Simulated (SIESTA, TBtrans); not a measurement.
# 1 layer of Ta in Au(100), on the host's in-plane sites: electron transport, first of a series, part 2 of 2

Aim: the trend of the conductance over a series that starts from 1 layer of Ta in Au(100), on the host's in-plane sites. The current runs along the third cell vector; the first and last atoms are layers of the leads.

SIESTA 5.4.2 and TBtrans 5.4.2; PBE, numerical atomic orbitals (SZP), PseudoDojo norm-conserving files converted to PSML; Green functions with half-infinite leads (the session's first sound run).

So far, conductance (G₀): step 4 (transmission at zero bias, 14 atoms, case layers 1) 0.485; step 6 (2 layers of Ta in Au(100), on the host's in-plane sites, case …) 0.429; step 8 (16 atoms, case layers 3) 0.432.

**10. T(E) at 0 V, 16 atoms, case layers 4**

This step: PBE, numerical atomic orbitals (SZP), PseudoDojo norm-conserving files converted to PSML; Hamiltonian of the periodic cell between leads' self-energies (TBtrans 5.4.2).

Input file TBT.fdf:

```
TS.Voltage 0 eV
TBT.HS DEV.TSHS
%block TBT.k
  18 0 0 0.0
  0 18 0 0.0
  0 0 1 0.0
%endblock TBT.k
%block TBT.Contour.line
  from -1.02 eV to 1.02 eV
  delta 0.04 eV
  method mid-rule
%endblock TBT.Contour.line
TBT.T.Bulk true
TBT.DOS.Gf true
TBT.T.Eig 0
TBT.Elecs.Eta 0.0001 eV
%include DEV.fdf
```

The run is started by

```
OMP_NUM_THREADS=1 mpirun -n 4 tbtrans TBT.fdf > s3.tbt0.out
```

Elapsed: 34 s, on 4 MPI ranks of Arm Neoverse V2, shared host; peak memory 0.22 GiB.

One spin. The transmission by energy, zero at the Fermi level:

| energy (eV) | transmission |
| --- | --- |
| -1.000 | 0.315 |
| -0.920 | 0.305 |
| -0.880 | 0.317 |
| -0.800 | 0.285 |
| -0.720 | 0.323 |
| -0.640 | 0.353 |
| -0.600 | 0.365 |
| -0.520 | 0.385 |
| -0.440 | 0.373 |
| -0.360 | 0.322 |
| -0.320 | 0.282 |
| -0.240 | 0.324 |
| -0.200 | 0.326 |
| -0.160 | 0.323 |
| -0.120 | 0.301 |
| -0.040 | 0.268 |
| 0.000 | 0.312 |
| 0.040 | 0.330 |
| 0.120 | 0.290 |
| 0.160 | 0.266 |
| 0.240 | 0.295 |
| 0.320 | 0.314 |
| 0.360 | 0.351 |
| 0.440 | 0.392 |
| 0.520 | 0.359 |
| 0.600 | 0.352 |
| 0.640 | 0.336 |
| 0.680 | 0.353 |
| 0.720 | 0.346 |
| 0.800 | 0.294 |
| 0.880 | 0.294 |
| 0.920 | 0.272 |
| 1.000 | 0.235 |

The conductance is 0.303 G0, 0.62 times that of the case layers 1. Per area that is a resistance of 0.00370 Ω µm², or 2.51 fΩ m² once the contact resistance of the lead's 0.9366 channels (thermal mean) is taken off.

**11. Self-consistent junction, 0 V, 18 atoms, case layers 5**

This step: PBE, numerical atomic orbitals (SZP), PseudoDojo norm-conserving files converted to PSML; periodic run of the junction (SIESTA 5.4.2).

System of this step: 5 layers of Ta in Au(100), on the host's in-plane sites. The cell holds 18 atoms: 13 Au and 5 Ta. Its edges and angles: a = 2.949 Å, b = 2.949 Å, c = 37.627 Å, α = 90.0°, β = 90.0°, γ = 90.0°. Regions: left electrode layer, 4 atoms (4 Au); scattering region, 10 atoms (5 Au and 5 Ta); right electrode layer, 4 atoms (4 Au). The structure's axis is c.

Changed here: layers 5.

Input file DEV.fdf:

```
SystemLabel DEV
NumberOfAtoms 18
NumberOfSpecies 2
%block ChemicalSpeciesLabel
  1 79 Au
  2 73 Ta
%endblock ChemicalSpeciesLabel
LatticeConstant 1.0 Ang
%block LatticeVectors
  2.948635 0.000000 0.000000
  0.000000 2.948635 0.000000
  0.000000 0.000000 37.627336
%endblock LatticeVectors
AtomicCoordinatesFormat Ang
%block AtomicCoordinatesAndAtomicSpecies
  0.000000 0.000000 1.042500 1
  1.474318 1.474318 3.127500 1
  0.000000 0.000000 5.212500 1
  1.474318 1.474318 7.297500 1
  0.000000 0.000000 9.382500 1
  1.474318 1.474318 11.467500 1
  0.000000 0.000000 13.562234 2
  1.474318 1.474318 15.666701 2
  0.000000 0.000000 17.771168 2
  1.474318 1.474318 19.875635 2
  0.000000 0.000000 21.980102 2
  1.474318 1.474318 24.074836 1
  0.000000 0.000000 26.159836 1
  1.474318 1.474318 28.244836 1
  0.000000 0.000000 30.329836 1
  1.474318 1.474318 32.414836 1
  0.000000 0.000000 34.499836 1
  1.474318 1.474318 36.584836 1
%endblock AtomicCoordinatesAndAtomicSpecies
XC.Functional GGA
XC.Authors PBE
PAO.BasisSize SZP
PAO.EnergyShift 0.01 Ry
PAO.SplitNorm 0.15
Mesh.Cutoff 300 Ry
ElectronicTemperature 300 K
Spin non-polarized
MaxSCFIterations 200
SCF.MustConverge true
SCF.DM.Tolerance 0.0001
SCF.H.Tolerance 0.001 eV
SCF.Mixer.Method Pulay
SCF.Mixer.Weight 0.05
SCF.Mixer.History 10
WriteMullikenPop 1
%block kgrid.MonkhorstPack
  10 0 0 0.0
  0 10 0 0.0
  0 0 2 0.0
%endblock kgrid.MonkhorstPack
%block TS.Elecs
  Left
  Right
%endblock TS.Elecs
%block TS.Elec.Left
  HS ELEC.TSHS
  DM-init bulk
  chemical-potential Left
  semi-inf-direction -A3
  electrode-position 1
  bulk true
  Eta 0.0001 eV
  Out-of-core true
  tbt.Out-of-core false
%endblock TS.Elec.Left
%block TS.Elec.Right
  HS ELEC.TSHS
  DM-init bulk
  chemical-potential Right
  semi-inf-direction +A3
  electrode-position end -1
  bulk true
  Eta 0.0001 eV
  Out-of-core true
  tbt.Out-of-core false
%endblock TS.Elec.Right
%block TS.ChemPots
  Left
  Right
%endblock TS.ChemPots
%block TS.ChemPot.Left
  mu V/2
  contour.eq
    begin
      C-Left
      T-Left
    end
%endblock TS.ChemPot.Left
%block TS.Contour.C-Left
  part circle
  from -130.0 eV + V/2 to -10 kT + V/2
  points 40
  method g-legendre
%endblock TS.Contour.C-Left
%block TS.Contour.T-Left
  part tail
  from prev to inf
  points 10
  method g-fermi
%endblock TS.Contour.T-Left
%block TS.ChemPot.Right
  mu -V/2
  contour.eq
    begin
      C-Right
      T-Right
    end
%endblock TS.ChemPot.Right
%block TS.Contour.C-Right
  part circle
  from -130.0 eV - V/2 to -10 kT - V/2
  points 40
  method g-legendre
%endblock TS.Contour.C-Right
%block TS.Contour.T-Right
  part tail
  from prev to inf
  points 10
  method g-fermi
%endblock TS.Contour.T-Right
TS.Elecs.Neglect.Principal true
TS.Contours.Eq.Pole 2.5 eV
%block TS.Contours.nEq
  neq
%endblock TS.Contours.nEq
%block TS.Contour.nEq.neq
  part line
  from -|V|/2 - 5 kT to |V|/2 + 5 kT
  delta 0.02 eV
  method mid-rule
%endblock TS.Contour.nEq.neq
Diag.ParallelOverK true
SaveElectrostaticPotential true
DM.UseSaveDM true
SolutionMethod diagon
TS.HS.Save true
```

The run is started by

```
OMP_NUM_THREADS=1 mpirun -n 4 siesta DEV.fdf > s4.scf0.out
```

Elapsed: 62 s, on 4 MPI ranks; peak memory 0.86 GiB.

Counted from each run's Fermi level, the end layer's on-site energies lie 0.0066 eV from those of the bulk electrode, a small step on average. The largest force on an atom between the electrode layers is 1.1 eV/Å, so this geometry lies well off its minimum at this level.

**12. T(E) at 0 V, 18 atoms, case layers 5**

This step: PBE, numerical atomic orbitals (SZP), PseudoDojo norm-conserving files converted to PSML; Hamiltonian of the periodic cell between leads' self-energies (TBtrans 5.4.2).

TBT.fdf is that of step 10.

The run is started by

```
OMP_NUM_THREADS=1 mpirun -n 4 tbtrans TBT.fdf > s4.tbt0.out
```

It took 35 s on 4 MPI ranks; peak memory 0.21 GiB.

One spin. The transmission by energy, zero at the Fermi level:

| energy (eV) | transmission |
| --- | --- |
| -1.000 | 0.227 |
| -0.920 | 0.220 |
| -0.800 | 0.253 |
| -0.720 | 0.280 |
| -0.600 | 0.291 |
| -0.520 | 0.339 |
| -0.440 | 0.459 |
| -0.400 | 0.463 |
| -0.320 | 0.446 |
| -0.240 | 0.383 |
| -0.160 | 0.367 |
| -0.040 | 0.311 |
| 0.000 | 0.331 |
| 0.040 | 0.308 |
| 0.160 | 0.279 |
| 0.240 | 0.297 |
| 0.320 | 0.340 |
| 0.360 | 0.360 |
| 0.440 | 0.320 |
| 0.520 | 0.379 |
| 0.560 | 0.387 |
| 0.600 | 0.348 |
| 0.680 | 0.368 |
| 0.720 | 0.343 |
| 0.800 | 0.340 |
| 0.920 | 0.282 |
| 1.000 | 0.222 |

The conductance is 0.317 G0, 0.65 times that of the case layers 1. Per area that is a resistance of 0.00354 Ω µm², or 2.34 fΩ m² once the contact resistance of the lead's 0.9366 channels (thermal mean) is taken off.

**13. The junction at zero bias, 18 atoms, case layers 6**

This step: PBE, numerical atomic orbitals (SZP), PseudoDojo norm-conserving files converted to PSML; periodic run of the junction (SIESTA 5.4.2).

System of this step: 6 layers of Ta in Au(100), on the host's in-plane sites. The cell holds 18 atoms: 12 Au and 6 Ta. Its edges and angles: a = 2.949 Å, b = 2.949 Å, c = 37.647 Å, α = 90.0°, β = 90.0°, γ = 90.0°. Regions: left electrode layer, 4 atoms (4 Au); scattering region, 10 atoms (4 Au and 6 Ta); right electrode layer, 4 atoms (4 Au). The structure's axis is c.

Changed here: layers 6.

Edit DEV.fdf of step 11 so:

```diff
@@ -11,3 +11,3 @@
   0.000000 2.948635 0.000000
-  0.000000 0.000000 37.627336
+  0.000000 0.000000 37.646803
 %endblock LatticeVectors
@@ -26,9 +26,9 @@
   0.000000 0.000000 21.980102 2
-  1.474318 1.474318 24.074836 1
-  0.000000 0.000000 26.159836 1
-  1.474318 1.474318 28.244836 1
-  0.000000 0.000000 30.329836 1
-  1.474318 1.474318 32.414836 1
-  0.000000 0.000000 34.499836 1
-  1.474318 1.474318 36.584836 1
+  1.474318 1.474318 24.084569 2
+  0.000000 0.000000 26.179303 1
+  1.474318 1.474318 28.264303 1
+  0.000000 0.000000 30.349303 1
+  1.474318 1.474318 32.434303 1
+  0.000000 0.000000 34.519303 1
+  1.474318 1.474318 36.604303 1
 %endblock AtomicCoordinatesAndAtomicSpecies
```

The run is started by

```
OMP_NUM_THREADS=1 mpirun -n 4 siesta DEV.fdf > s5.scf0.out
```

The job ended after 63 s (4 MPI ranks; peak memory 0.87 GiB).

Counted from each run's Fermi level, the end layer's on-site energies lie 0.021 eV from those of the bulk electrode, a small step on average. The largest force on an atom between the electrode layers is 1.0 eV/Å, so this geometry lies well off its minimum at this level.

**14. T(E) at 0 V, 18 atoms, case layers 6**

This step: PBE, numerical atomic orbitals (SZP), PseudoDojo norm-conserving files converted to PSML; Hamiltonian of the periodic cell between leads' self-energies (TBtrans 5.4.2).

TBT.fdf is that of step 12.

The run is started by

```
OMP_NUM_THREADS=1 mpirun -n 4 tbtrans TBT.fdf > s5.tbt0.out
```

Wall time 35 s (4 MPI ranks); peak memory 0.22 GiB.

One spin. Transmission against energy, zero at the Fermi level:

| energy (eV) | transmission |
| --- | --- |
| -1.000 | 0.248 |
| -0.920 | 0.251 |
| -0.800 | 0.290 |
| -0.720 | 0.314 |
| -0.600 | 0.309 |
| -0.520 | 0.308 |
| -0.440 | 0.336 |
| -0.320 | 0.366 |
| -0.280 | 0.369 |
| -0.240 | 0.331 |
| -0.160 | 0.342 |
| -0.080 | 0.377 |
| -0.040 | 0.348 |
| 0.000 | 0.353 |
| 0.040 | 0.345 |
| 0.080 | 0.363 |
| 0.160 | 0.323 |
| 0.240 | 0.297 |
| 0.320 | 0.343 |
| 0.440 | 0.363 |
| 0.480 | 0.365 |
| 0.520 | 0.318 |
| 0.600 | 0.371 |
| 0.720 | 0.297 |
| 0.800 | 0.269 |
| 0.920 | 0.265 |
| 1.000 | 0.260 |

The conductance is 0.351 G0, 28 % under that of the case layers 1. Per area that is a resistance of 0.00319 Ω µm², or 2.00 fΩ m² once the contact resistance of the lead's 0.9366 channels (thermal mean) is taken off.

**15. Comparing the runs**

Results by setting:

| case | conductance (G₀) |
| --- | --- |
| layers 1 | 0.4849 |
| layers 2 | 0.4285 |
| layers 3 | 0.4325 |
| layers 4 | 0.3029 |
| layers 5 | 0.3170 |
| layers 6 | 0.3514 |

The runs together. Transmission against energy, zero at the Fermi level:

| energy (eV) | layers 1 | layers 2 | layers 3 | layers 4 | layers 5 | layers 6 |
| --- | --- | --- | --- | --- | --- | --- |
| -1.000 | 0.516 | 0.385 | 0.387 | 0.315 | 0.227 | 0.248 |
| -0.920 | 0.518 | 0.349 | 0.328 | 0.305 | 0.220 | 0.251 |
| -0.840 | 0.576 | 0.370 | 0.319 | 0.292 | 0.241 | 0.289 |
| -0.800 | 0.571 | 0.383 | 0.311 | 0.285 | 0.253 | 0.290 |
| -0.680 | 0.548 | 0.359 | 0.291 | 0.356 | 0.252 | 0.310 |
| -0.600 | 0.560 | 0.357 | 0.261 | 0.365 | 0.291 | 0.309 |
| -0.560 | 0.563 | 0.368 | 0.285 | 0.366 | 0.292 | 0.266 |
| -0.520 | 0.562 | 0.376 | 0.275 | 0.385 | 0.339 | 0.308 |
| -0.400 | 0.536 | 0.387 | 0.310 | 0.347 | 0.463 | 0.322 |
| -0.280 | 0.482 | 0.397 | 0.383 | 0.312 | 0.439 | 0.369 |
| -0.200 | 0.498 | 0.419 | 0.439 | 0.326 | 0.374 | 0.317 |
| -0.120 | 0.521 | 0.424 | 0.463 | 0.301 | 0.341 | 0.336 |
| 0.000 | 0.478 | 0.436 | 0.440 | 0.312 | 0.331 | 0.353 |
| 0.120 | 0.488 | 0.399 | 0.374 | 0.290 | 0.271 | 0.315 |
| 0.200 | 0.497 | 0.418 | 0.365 | 0.272 | 0.291 | 0.318 |
| 0.240 | 0.504 | 0.422 | 0.378 | 0.295 | 0.297 | 0.297 |
| 0.280 | 0.485 | 0.403 | 0.408 | 0.323 | 0.336 | 0.320 |
| 0.400 | 0.494 | 0.408 | 0.335 | 0.382 | 0.355 | 0.364 |
| 0.520 | 0.493 | 0.409 | 0.385 | 0.359 | 0.379 | 0.318 |
| 0.600 | 0.497 | 0.416 | 0.436 | 0.352 | 0.348 | 0.371 |
| 0.680 | 0.500 | 0.451 | 0.426 | 0.353 | 0.368 | 0.306 |
| 0.800 | 0.491 | 0.467 | 0.426 | 0.294 | 0.340 | 0.269 |
| 0.920 | 0.489 | 0.547 | 0.499 | 0.272 | 0.282 | 0.265 |
| 1.000 | 0.500 | 0.540 | 0.461 | 0.235 | 0.222 | 0.260 |

**16. Trend over the series**

This step: conductance over a series of junctions (SIESTA post-processed).

The members are gathered to read the trend.

Conductance against layers:

| layers | conductance (G0 = 2e²/h, a cell) |
| --- | --- |
| 1.00 | 0.485 |
| 2.00 | 0.429 |
| 3.00 | 0.432 |
| 4.00 | 0.303 |
| 5.00 | 0.317 |
| 6.00 | 0.351 |

**17. Summary of results**

* conductance, layers 1: 0.485 G₀
* conductance, layers 6: 0.351 G₀

**Reading.** The conductance goes from 0.485 to 0.351 G0 as the number of layers goes from 1 to 6, not monotonically: its largest value, 0.485 G0, lies at 1 and its least, 0.303 G0, at 4. In the case layers 1 the junction passes 52 % of what the lead's channels allow. The geometry stands as built, unrelaxed. In the case layers 4 T(E) doesn't run one way near the Fermi level; it lies from 0.27 to 0.33 within 0.08 eV. The transverse mesh and the energy step were not refined, so the conductance is not shown to be converged. The film keeps the host's in-plane lattice and layer stacking, a strained phase that need not be stable. On a (100) face fcc and bcc stackings are joined by the ratio c/a, 1 for bcc and 1.41 for fcc; the thickest film has 1.43. Spin-orbit coupling is left out. Of the session's 22 records, 8 are not shown: repeated electrode runs and relaxations, cycles of the same form as earlier ones, some side tests of settings, or summaries that rest on unsound runs.

[Logs are printed without paths, hosts, clocks, repeated set-up lines and the standing remarks that a program may print on its own settings, such as how far it seeks lower states.]

[Hosts, paths, dates, database ids (printed as entryN), source tags and the programs' standing remarks are cut or masked in the printed files.]
